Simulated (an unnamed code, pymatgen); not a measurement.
## Indexing a powder pattern

The list is the powder pattern of one crystalline phase, taken with Cu Kα1 X-rays, λ = 1.54056 Å. Its formula is BeCo3B. Its calculated density is 6.38 g/cm³.

Calculated pattern (pymatgen): kinematic powder X-ray diffraction, neutral independent atoms without anomalous dispersion, Lorentz-polarisation factor of an unpolarised beam without monochromator, isotropic B of 0.72 Å² (Co), 1.41 Å² (B) and 1.19 Å² (Be). Listed are lines of intensity 1 or more between 0° and 90°.

```
2θ (°)      I
23.951   45.1
34.128   19.2
42.125  100.0
49.037   52.6
55.287   13.9
61.095    6.2
71.872   27.2
76.995    5.3
82.014    2.2
86.972   25.8
```

Q: What are the crystal system, the lattice parameters and the possible space groups?

Take 1/d² = (2 sin θ/λ)² for each line. The values are whole multiples N of one number, 0.072562 Å⁻², so the metric is cubic with N = h² + k² + l².

| 2θ (°) | 1/d² (Å⁻²) | N | hkl | a = d√N (Å) |
| --- | --- | --- | --- | --- |
| 23.951 | 0.07256 | 1 | 100 | 3.7123 |
| 34.128 | 0.14512 | 2 | 110 | 3.7123 |
| 42.125 | 0.21768 | 3 | 111 | 3.7123 |
| 49.037 | 0.29025 | 4 | 200 | 3.7123 |
| 55.287 | 0.36281 | 5 | 210 | 3.7123 |
| 61.095 | 0.43537 | 6 | 211 | 3.7123 |
| 71.872 | 0.58050 | 8 | 220 | 3.7123 |
| 76.995 | 0.65306 | 9 | 221, 300 | 3.7123 |
| 82.014 | 0.72562 | 10 | 310 | 3.7123 |
| 86.972 | 0.79818 | 11 | 311 | 3.7123 |

Cell: a = 3.7123 Å; volume 51.2 Å³.

In the true structure no condition holds for general hkl: the lattice is primitive. The space group sets no further condition on zones or rows. Absences alone leave P23, Pm-3, P432, P-43m and Pm-3m; intensities must choose among them.

Z = ρV/(1.6605 M) = 6.38 × 51.2/(1.6605 × 196.62) = 1.00, so Z = 1.

Structure used (BeCo3B, Pm-3m (no. 221)):

| site | atom | x | y | z |
| --- | --- | --- | --- | --- |
| 3c | Co | 1/2 | 1/2 | 0 |
| 1b | B | 1/2 | 1/2 | 1/2 |
| 1a | Be | 0 | 0 | 0 |

The structure is made up (other elements in a known structure type) and was relaxed with DFT (PBE) in that symmetry; it need not be stable.

Run times and hardware (BeCo3B), all on 4 threads of Arm Neoverse V2, shared host:

| program | run | level | atoms | k-mesh | cutoff | wall time |
| --- | --- | --- | --- | --- | --- | --- |
| pymatgen | X-ray powder pattern | – | – | – | – | 1.1 s |
| unnamed code | cell relaxation | PBE, spin-polarised | 5 | 8×8×8 | 420 eV | 19 s |

[Logs are printed without paths, hosts, clocks, repeated set-up lines and the standing remarks that a program may print on its own settings, such as how far it seeks lower states.]

[A formula made up here can match a known compound.]
